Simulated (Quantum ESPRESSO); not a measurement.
# puckered GeSe, 1 layer: a series in strain along the first axis, part 6 of 7

What law, if any, do the results for puckered GeSe, 1 layer follow against strain along the first axis?

Quantum ESPRESSO 7.5; plane-wave DFT, PBE, GBRV ultrasoft pseudopotentials.

So far. Step 6 (Bands along a path, -4 %): Along this path the valence top lies near X and the conduction bottom near X. Step 7 (Relaxing the ions, -3 %): The relaxation lowers the energy by 3 meV an atom.

## Step 9: Relaxation with pw.x, 3 %

m7.relax.in reads:

```
&control
  prefix = 'm7.relax'
  outdir = './out'
  pseudo_dir = './pseudo'
  nstep = 40
  forc_conv_thr = 0.0003
  calculation = 'relax'
  tstress = .true.
/
&system
  ibrav = 0
  nat = 4
  ntyp = 2
  ecutwfc = 50
  ecutrho = 250
  occupations = 'smearing'
  smearing = 'fd'
  degauss = 0.002
/
&electrons
  conv_thr = 1e-09
  mixing_beta = 0.4
  electron_maxstep = 120
  mixing_mode = 'plain'
/
&ions
/
ATOMIC_SPECIES
  Ge  72.6300  ge_pbe_v1.4.uspp.F.UPF
  Se  78.9710  se_pbe_v1.uspp.F.UPF
CELL_PARAMETERS angstrom
  4.41539268133000 0.00000000000000 0.00000000000000
  0.00000000000000 3.97134364500000 0.00000000000000
  0.00000000000000 0.00000000000000 17.59600000000000
ATOMIC_POSITIONS crystal
  Ge  0.043850895600 0.000000000000 0.431073223400
  Se  0.456149104400 0.500000000000 0.426184192800
  Se  0.956149104400 0.000000000000 0.573815807200
  Ge  0.543850895600 0.500000000000 0.568926776600
K_POINTS automatic
  8 8 1 0 0 0
```

On the command line:

```sh
> OMP_NUM_THREADS=1 mpirun -n 4 pw.x -nk 4 -in m7.relax.in > m7.relax.out
```

The program printed:

```text
[banner, memory and clock lines left out]
Program PWSCF v.7.5 starts
[...]
Message from routine setup:
[...]
number of electrons       =        40.00
     number of Kohn-Sham states=           24
     kinetic-energy cutoff     =      50.0000  Ry
     charge density cutoff     =     250.0000  Ry
[...]
number of k points=    25  Fermi-Dirac smearing, width (Ry)=  0.0020
[...]
Dense  grid:   138931 G-vectors     FFT dimensions: (  48,  40, 180)
[...]
negative rho (up, down):  2.231E-04 0.000E+00
     Starting wfcs are   26 randomized atomic wfcs
[...]
negative rho (up, down):  2.401E-04 0.000E+00
[...]
estimated scf accuracy    <       0.08286541 Ry
[...]
negative rho (up, down):  2.873E-04 0.000E+00
[...]
estimated scf accuracy    <       0.00944880 Ry
[...]
negative rho (up, down):  3.506E-04 0.000E+00
[...]
estimated scf accuracy    <       0.00274163 Ry
[...]
negative rho (up, down):  3.714E-04 0.000E+00
[...]
estimated scf accuracy    <       0.00011348 Ry
[...]
negative rho (up, down):  3.836E-04 0.000E+00
[...]
estimated scf accuracy    <       0.00001018 Ry
[...]
negative rho (up, down):  3.914E-04 0.000E+00
[...]
estimated scf accuracy    <       0.00000117 Ry
[...]
negative rho (up, down):  3.960E-04 0.000E+00
[...]
estimated scf accuracy    <       0.00000015 Ry
[...]
negative rho (up, down):  3.992E-04 0.000E+00
[...]
estimated scf accuracy    <       0.00000002 Ry
[...]
negative rho (up, down):  4.011E-04 0.000E+00
[...]
estimated scf accuracy    <          5.5E-09 Ry
[...]
negative rho (up, down):  4.041E-04 0.000E+00
[...]
the Fermi energy is    -0.5560 ev
!    total energy              =    -514.56369891 Ry
     estimated scf accuracy    <          2.5E-10 Ry
     smearing contrib. (-TS)   =      -0.00000000 Ry
     internal energy E=F+TS    =    -514.56369891 Ry
[...]
one-electron contribution =   -1257.09103152 Ry
     hartree contribution      =     647.99208973 Ry
     xc contribution           =    -175.70599986 Ry
     ewald contribution        =     270.24124275 Ry
     convergence has been achieved in  10 iterations
     negative rho (up, down):  4.041E-04 0.000E+00
[...]
Total force =     0.014399     Total SCF correction =     0.000077
[...]
negative rho (up, down):  4.041E-04 0.000E+00
[...]
negative rho (up, down):  4.050E-04 0.000E+00
[...]
negative rho (up, down):  4.046E-04 0.000E+00
[...]
estimated scf accuracy    <       0.00000783 Ry
[...]
negative rho (up, down):  4.044E-04 0.000E+00
[...]
estimated scf accuracy    <       0.00000089 Ry
[...]
negative rho (up, down):  4.043E-04 0.000E+00
[...]
estimated scf accuracy    <       0.00000021 Ry
[...]
negative rho (up, down):  4.043E-04 0.000E+00
[...]
estimated scf accuracy    <       0.00000001 Ry
[...]
negative rho (up, down):  4.043E-04 0.000E+00
[...]
estimated scf accuracy    <          1.8E-09 Ry
[...]
negative rho (up, down):  4.043E-04 0.000E+00
[...]
the Fermi energy is    -0.5495 ev
!    total energy              =    -514.56389277 Ry
     estimated scf accuracy    <          2.3E-10 Ry
     smearing contrib. (-TS)   =      -0.00000000 Ry
     internal energy E=F+TS    =    -514.56389277 Ry
[...]
one-electron contribution =   -1257.73446091 Ry
     hartree contribution      =     648.31377129 Ry
     xc contribution           =    -175.70990903 Ry
     ewald contribution        =     270.56670588 Ry
     convergence has been achieved in   6 iterations
     negative rho (up, down):  4.043E-04 0.000E+00
[...]
Total force =     0.012588     Total SCF correction =     0.000035
[...]
negative rho (up, down):  4.043E-04 0.000E+00
[...]
WARNING: bfgs curvature condition failed, Theta= 0.917
[...]
negative rho (up, down):  4.052E-04 0.000E+00
[...]
negative rho (up, down):  4.048E-04 0.000E+00
[...]
estimated scf accuracy    <       0.00000914 Ry
[...]
negative rho (up, down):  4.047E-04 0.000E+00
[...]
estimated scf accuracy    <       0.00000104 Ry
[...]
negative rho (up, down):  4.046E-04 0.000E+00
[...]
estimated scf accuracy    <       0.00000024 Ry
[...]
negative rho (up, down):  4.046E-04 0.000E+00
[...]
estimated scf accuracy    <       0.00000002 Ry
[...]
negative rho (up, down):  4.046E-04 0.000E+00
[...]
estimated scf accuracy    <          2.0E-09 Ry
[...]
negative rho (up, down):  4.046E-04 0.000E+00
[...]
estimated scf accuracy    <          2.6E-10 Ry
[...]
negative rho (up, down):  4.046E-04 0.000E+00
[...]
estimated scf accuracy    <          4.4E-11 Ry
[...]
negative rho (up, down):  4.047E-04 0.000E+00
[...]
the Fermi energy is    -0.4831 ev
!    total energy              =    -514.56407558 Ry
     estimated scf accuracy    <          8.1E-13 Ry
     smearing contrib. (-TS)   =      -0.00000000 Ry
     internal energy E=F+TS    =    -514.56407558 Ry
[...]
one-electron contribution =   -1258.35506221 Ry
     hartree contribution      =     648.62410853 Ry
     xc contribution           =    -175.71402119 Ry
     ewald contribution        =     270.88089929 Ry
     convergence has been achieved in   8 iterations
     negative rho (up, down):  4.047E-04 0.000E+00
[...]
Total force =     0.010634     Total SCF correction =     0.000002
[...]
negative rho (up, down):  4.047E-04 0.000E+00
[...]
negative rho (up, down):  4.059E-04 0.000E+00
[...]
negative rho (up, down):  4.052E-04 0.000E+00
[...]
estimated scf accuracy    <       0.00001931 Ry
[...]
negative rho (up, down):  4.050E-04 0.000E+00
[...]
estimated scf accuracy    <       0.00000225 Ry
[...]
negative rho (up, down):  4.050E-04 0.000E+00
[...]
estimated scf accuracy    <       0.00000052 Ry
[...]
negative rho (up, down):  4.050E-04 0.000E+00
[...]
estimated scf accuracy    <       0.00000003 Ry
[...]
negative rho (up, down):  4.051E-04 0.000E+00
[...]
estimated scf accuracy    <          3.8E-09 Ry
[...]
negative rho (up, down):  4.051E-04 0.000E+00
[...]
estimated scf accuracy    <          6.7E-10 Ry
[...]
negative rho (up, down):  4.052E-04 0.000E+00
[...]
estimated scf accuracy    <          1.7E-10 Ry
[...]
negative rho (up, down):  4.052E-04 0.000E+00
[...]
the Fermi energy is    -0.4703 ev
!    total energy              =    -514.56429143 Ry
     estimated scf accuracy    <          1.1E-11 Ry
     smearing contrib. (-TS)   =      -0.00000000 Ry
     internal energy E=F+TS    =    -514.56429143 Ry
[...]
one-electron contribution =   -1259.15784672 Ry
     hartree contribution      =     649.02554918 Ry
     xc contribution           =    -175.71997743 Ry
     ewald contribution        =     271.28798354 Ry
     convergence has been achieved in   8 iterations
     negative rho (up, down):  4.052E-04 0.000E+00
[...]
Total force =     0.007756     Total SCF correction =     0.000008
[...]
negative rho (up, down):  4.052E-04 0.000E+00
[...]
negative rho (up, down):  4.069E-04 0.000E+00
[...]
negative rho (up, down):  4.058E-04 0.000E+00
[...]
estimated scf accuracy    <       0.00004051 Ry
[...]
negative rho (up, down):  4.058E-04 0.000E+00
[...]
estimated scf accuracy    <       0.00000483 Ry
[...]
negative rho (up, down):  4.058E-04 0.000E+00
[...]
estimated scf accuracy    <       0.00000110 Ry
[...]
negative rho (up, down):  4.060E-04 0.000E+00
[...]
estimated scf accuracy    <       0.00000007 Ry
[...]
negative rho (up, down):  4.061E-04 0.000E+00
[...]
estimated scf accuracy    <          7.7E-09 Ry
[...]
negative rho (up, down):  4.062E-04 0.000E+00
[...]
estimated scf accuracy    <          1.3E-09 Ry
[...]
negative rho (up, down):  4.063E-04 0.000E+00
[...]
estimated scf accuracy    <          2.7E-10 Ry
[...]
negative rho (up, down):  4.064E-04 0.000E+00
[...]
the Fermi energy is    -0.5668 ev
!    total energy              =    -514.56448450 Ry
     estimated scf accuracy    <          1.7E-11 Ry
     smearing contrib. (-TS)   =      -0.00000000 Ry
     internal energy E=F+TS    =    -514.56448450 Ry
[...]
one-electron contribution =   -1260.14412375 Ry
     hartree contribution      =     649.51869224 Ry
     xc contribution           =    -175.72857133 Ry
     ewald contribution        =     271.78951834 Ry
     convergence has been achieved in   8 iterations
     negative rho (up, down):  4.064E-04 0.000E+00
[...]
Total force =     0.003825     Total SCF correction =     0.000011
[...]
negative rho (up, down):  4.064E-04 0.000E+00
[...]
negative rho (up, down):  4.070E-04 0.000E+00
[...]
negative rho (up, down):  4.066E-04 0.000E+00
[...]
estimated scf accuracy    <       0.00001910 Ry
[...]
negative rho (up, down):  4.067E-04 0.000E+00
[...]
estimated scf accuracy    <       0.00000237 Ry
[...]
negative rho (up, down):  4.068E-04 0.000E+00
[...]
estimated scf accuracy    <       0.00000053 Ry
[...]
negative rho (up, down):  4.069E-04 0.000E+00
[...]
estimated scf accuracy    <       0.00000004 Ry
[...]
negative rho (up, down):  4.070E-04 0.000E+00
[...]
estimated scf accuracy    <          3.5E-09 Ry
[...]
negative rho (up, down):  4.071E-04 0.000E+00
[...]
estimated scf accuracy    <          5.6E-10 Ry
[...]
negative rho (up, down):  4.071E-04 0.000E+00
[...]
estimated scf accuracy    <          1.2E-10 Ry
[...]
negative rho (up, down):  4.072E-04 0.000E+00
[...]
the Fermi energy is    -0.5499 ev
!    total energy              =    -514.56453045 Ry
     estimated scf accuracy    <          2.6E-12 Ry
     smearing contrib. (-TS)   =      -0.00000000 Ry
     internal energy E=F+TS    =    -514.56453045 Ry
[...]
one-electron contribution =   -1260.55413169 Ry
     hartree contribution      =     649.72399256 Ry
     xc contribution           =    -175.73431279 Ry
     ewald contribution        =     271.99992148 Ry
     convergence has been achieved in   8 iterations
     negative rho (up, down):  4.072E-04 0.000E+00
[...]
Total force =     0.002806     Total SCF correction =     0.000003
[...]
negative rho (up, down):  4.072E-04 0.000E+00
[...]
negative rho (up, down):  4.066E-04 0.000E+00
[...]
negative rho (up, down):  4.069E-04 0.000E+00
[...]
estimated scf accuracy    <       0.00000008 Ry
[...]
negative rho (up, down):  4.071E-04 0.000E+00
[...]
estimated scf accuracy    <       0.00000002 Ry
[...]
negative rho (up, down):  4.073E-04 0.000E+00
[...]
estimated scf accuracy    <          2.5E-09 Ry
[...]
negative rho (up, down):  4.073E-04 0.000E+00
[...]
estimated scf accuracy    <          1.9E-10 Ry
[...]
negative rho (up, down):  4.073E-04 0.000E+00
[...]
the Fermi energy is    -0.5477 ev
!    total energy              =    -514.56453814 Ry
     estimated scf accuracy    <          6.2E-12 Ry
     smearing contrib. (-TS)   =      -0.00000000 Ry
     internal energy E=F+TS    =    -514.56453814 Ry
[...]
one-electron contribution =   -1260.30205490 Ry
     hartree contribution      =     649.59859650 Ry
     xc contribution           =    -175.73416045 Ry
     ewald contribution        =     271.87308072 Ry
     convergence has been achieved in   5 iterations
     negative rho (up, down):  4.073E-04 0.000E+00
[...]
Total force =     0.002589     Total SCF correction =     0.000013
[...]
negative rho (up, down):  4.073E-04 0.000E+00
[...]
WARNING: bfgs curvature condition failed, Theta= 0.897
[...]
negative rho (up, down):  4.067E-04 0.000E+00
[...]
negative rho (up, down):  4.070E-04 0.000E+00
[...]
estimated scf accuracy    <       0.00000011 Ry
[...]
negative rho (up, down):  4.072E-04 0.000E+00
[...]
estimated scf accuracy    <       0.00000002 Ry
[...]
negative rho (up, down):  4.074E-04 0.000E+00
[...]
estimated scf accuracy    <          6.3E-09 Ry
[...]
negative rho (up, down):  4.074E-04 0.000E+00
[...]
estimated scf accuracy    <          2.4E-10 Ry
[...]
negative rho (up, down):  4.074E-04 0.000E+00
[...]
estimated scf accuracy    <          2.5E-11 Ry
[...]
negative rho (up, down):  4.075E-04 0.000E+00
[...]
negative rho (up, down):  4.064E-04 0.000E+00
[...]
negative rho (up, down):  4.069E-04 0.000E+00
[...]
estimated scf accuracy    <       0.00000027 Ry
[...]
negative rho (up, down):  4.072E-04 0.000E+00
[...]
estimated scf accuracy    <       0.00000006 Ry
[...]
negative rho (up, down):  4.075E-04 0.000E+00
[...]
estimated scf accuracy    <       0.00000002 Ry
[...]
negative rho (up, down):  4.075E-04 0.000E+00
[...]
estimated scf accuracy    <          5.1E-10 Ry
[...]
negative rho (up, down):  4.075E-04 0.000E+00
[...]
estimated scf accuracy    <          1.2E-10 Ry
[...]
negative rho (up, down):  4.076E-04 0.000E+00
[...]
estimated scf accuracy    <          1.9E-11 Ry
[...]
negative rho (up, down):  4.076E-04 0.000E+00
[...]
the Fermi energy is    -0.5437 ev
!    total energy              =    -514.56455734 Ry
     estimated scf accuracy    <          1.2E-12 Ry
     smearing contrib. (-TS)   =      -0.00000000 Ry
     internal energy E=F+TS    =    -514.56455734 Ry
[...]
one-electron contribution =   -1259.55658520 Ry
     hartree contribution      =     649.22781737 Ry
     xc contribution           =    -175.73329934 Ry
     ewald contribution        =     271.49750983 Ry
     convergence has been achieved in   7 iterations
     negative rho (up, down):  4.076E-04 0.000E+00
[...]
Total force =     0.002033     Total SCF correction =     0.000001
[...]
negative rho (up, down):  4.076E-04 0.000E+00
[...]
negative rho (up, down):  4.059E-04 0.000E+00
[...]
negative rho (up, down):  4.066E-04 0.000E+00
[...]
estimated scf accuracy    <       0.00000063 Ry
[...]
negative rho (up, down):  4.070E-04 0.000E+00
[...]
estimated scf accuracy    <       0.00000014 Ry
[...]
negative rho (up, down):  4.075E-04 0.000E+00
[...]
estimated scf accuracy    <       0.00000004 Ry
[...]
negative rho (up, down):  4.076E-04 0.000E+00
[...]
estimated scf accuracy    <          1.1E-09 Ry
[...]
negative rho (up, down):  4.076E-04 0.000E+00
[...]
estimated scf accuracy    <          2.7E-10 Ry
[...]
negative rho (up, down):  4.076E-04 0.000E+00
[...]
estimated scf accuracy    <          3.6E-11 Ry
[...]
negative rho (up, down):  4.076E-04 0.000E+00
[...]
estimated scf accuracy    <          1.5E-11 Ry
[...]
negative rho (up, down):  4.077E-04 0.000E+00
[...]
```

Wall time 8.3 min (4 MPI ranks of Arm Neoverse V2, shared host); peak memory 1 GiB; 33 min of CPU time.

The steps of the relaxation:

```tsv
step	energy less that of the first step (eV)	largest force (eV/Å)
1	0.0000	0.1897
2	-0.0026	0.1668
3	-0.0051	0.1414
4	-0.0081	0.1032
5	-0.0107	0.0538
6	-0.0113	0.0506
7	-0.0114	0.0461
8	-0.0115	0.0410
9	-0.0117	0.0330
10	-0.0119	0.0221
11	-0.0121	0.0272
12	-0.0122	0.0311
13	-0.0123	0.0283
14	-0.0123	0.0224
15	-0.0124	0.0101
16	-0.0124	0.0015
```

The atoms that moved most (Å):

```tsv
atom	dx	dy	dz	length
Se2	-0.031	0.000	0.029	0.042
Se3	-0.031	0.000	-0.029	0.042
Ge1	0.031	0.000	-0.018	0.036
Ge4	0.031	0.000	0.018	0.036
```

The relaxation lowers the energy by 3 meV an atom.

This step gave:

* free energy: -7001.0082 eV
* Fermi energy: -0.5481 eV

## Step 10: Self-consistent run, 3 %

m7.scf.in reads:

```
&control
  prefix = 'm7.scf'
  outdir = './out'
  pseudo_dir = './pseudo'
  calculation = 'scf'
  tprnfor = .true.
/
&system
  ibrav = 0
  nat = 4
  ntyp = 2
  ecutwfc = 40
  ecutrho = 200
  occupations = 'smearing'
  smearing = 'fd'
  degauss = 0.002
  nbnd = 24
/
&electrons
  conv_thr = 1e-09
  mixing_beta = 0.4
  electron_maxstep = 120
  mixing_mode = 'plain'
/
ATOMIC_SPECIES
  Ge  72.6300  ge_pbe_v1.4.uspp.F.UPF
  Se  78.9710  se_pbe_v1.uspp.F.UPF
CELL_PARAMETERS angstrom
  4.41539268133000 0.00000000000000 0.00000000000000
  0.00000000000000 3.97134364500000 0.00000000000000
  0.00000000000000 0.00000000000000 17.59600000000000
ATOMIC_POSITIONS crystal
  Ge  0.050847224900 0.000000000000 0.430071758300
  Se  0.449152775100 0.500000000000 0.427819499300
  Se  0.949152775100 0.000000000000 0.572180500700
  Ge  0.550847224900 0.500000000000 0.569928241700
K_POINTS automatic
  8 8 1 0 0 0
```

On the command line:

```sh
> OMP_NUM_THREADS=1 mpirun -n 4 pw.x -nk 4 -in m7.scf.in > m7.scf.out
```

The program printed:

```text
[banner, memory and clock lines left out]
Program PWSCF v.7.5 starts
[...]
Message from routine setup:
[...]
number of electrons       =        40.00
     number of Kohn-Sham states=           24
     kinetic-energy cutoff     =      40.0000  Ry
     charge density cutoff     =     200.0000  Ry
[...]
number of k points=    25  Fermi-Dirac smearing, width (Ry)=  0.0020
[...]
Dense  grid:    99437 G-vectors     FFT dimensions: (  40,  36, 150)
[...]
negative rho (up, down):  3.009E-04 0.000E+00
     Starting wfcs are   26 randomized atomic wfcs
[...]
negative rho (up, down):  2.590E-04 0.000E+00
[...]
estimated scf accuracy    <       0.07950833 Ry
[...]
negative rho (up, down):  2.717E-04 0.000E+00
[...]
estimated scf accuracy    <       0.00961915 Ry
[...]
negative rho (up, down):  3.462E-04 0.000E+00
[...]
estimated scf accuracy    <       0.00276464 Ry
[...]
negative rho (up, down):  3.464E-04 0.000E+00
[...]
estimated scf accuracy    <       0.00010478 Ry
[...]
negative rho (up, down):  3.496E-04 0.000E+00
[...]
estimated scf accuracy    <       0.00001098 Ry
[...]
negative rho (up, down):  3.530E-04 0.000E+00
[...]
estimated scf accuracy    <       0.00000159 Ry
[...]
negative rho (up, down):  3.559E-04 0.000E+00
[...]
estimated scf accuracy    <       0.00000018 Ry
[...]
negative rho (up, down):  3.582E-04 0.000E+00
[...]
estimated scf accuracy    <       0.00000003 Ry
[...]
negative rho (up, down):  3.598E-04 0.000E+00
[...]
estimated scf accuracy    <          3.0E-09 Ry
[...]
negative rho (up, down):  3.625E-04 0.000E+00
[...]
the Fermi energy is    -0.5476 ev
!    total energy              =    -514.56371314 Ry
     estimated scf accuracy    <          8.3E-10 Ry
     smearing contrib. (-TS)   =      -0.00000000 Ry
     internal energy E=F+TS    =    -514.56371314 Ry
[...]
one-electron contribution =   -1256.91885653 Ry
     hartree contribution      =     647.92358591 Ry
     xc contribution           =    -175.73571623 Ry
     ewald contribution        =     270.16727371 Ry
     convergence has been achieved in  10 iterations
     negative rho (up, down):  3.625E-04 0.000E+00
[...]
Total force =     0.000117     Total SCF correction =     0.000058
[...]
```

Elapsed: 28 s, on 4 MPI ranks; peak memory 0.76 GiB.

Numbers from this step:

* free energy: -7000.9960 eV
* Fermi energy: -0.5476 eV
* valence top, on the run's zero: -1.165 eV
* conduction bottom, on the run's zero: 0.1397 eV
* gap by band count: 1.304 eV

(Part 6 of 7 ends here.)

[Logs are printed without paths, hosts, clocks, repeated set-up lines and the standing remarks that a program may print on its own settings, such as how far it seeks lower states.]

[Hosts, paths, dates, database ids (printed as entryN), source tags and the programs' standing remarks are cut or masked in the printed files.]

[Maps of the electrostatic potential energy from the unnamed code leave out the sawtooth potential of an applied field or a dipole correction, so their vacuum need not be flat; planar profiles and work functions include it.]
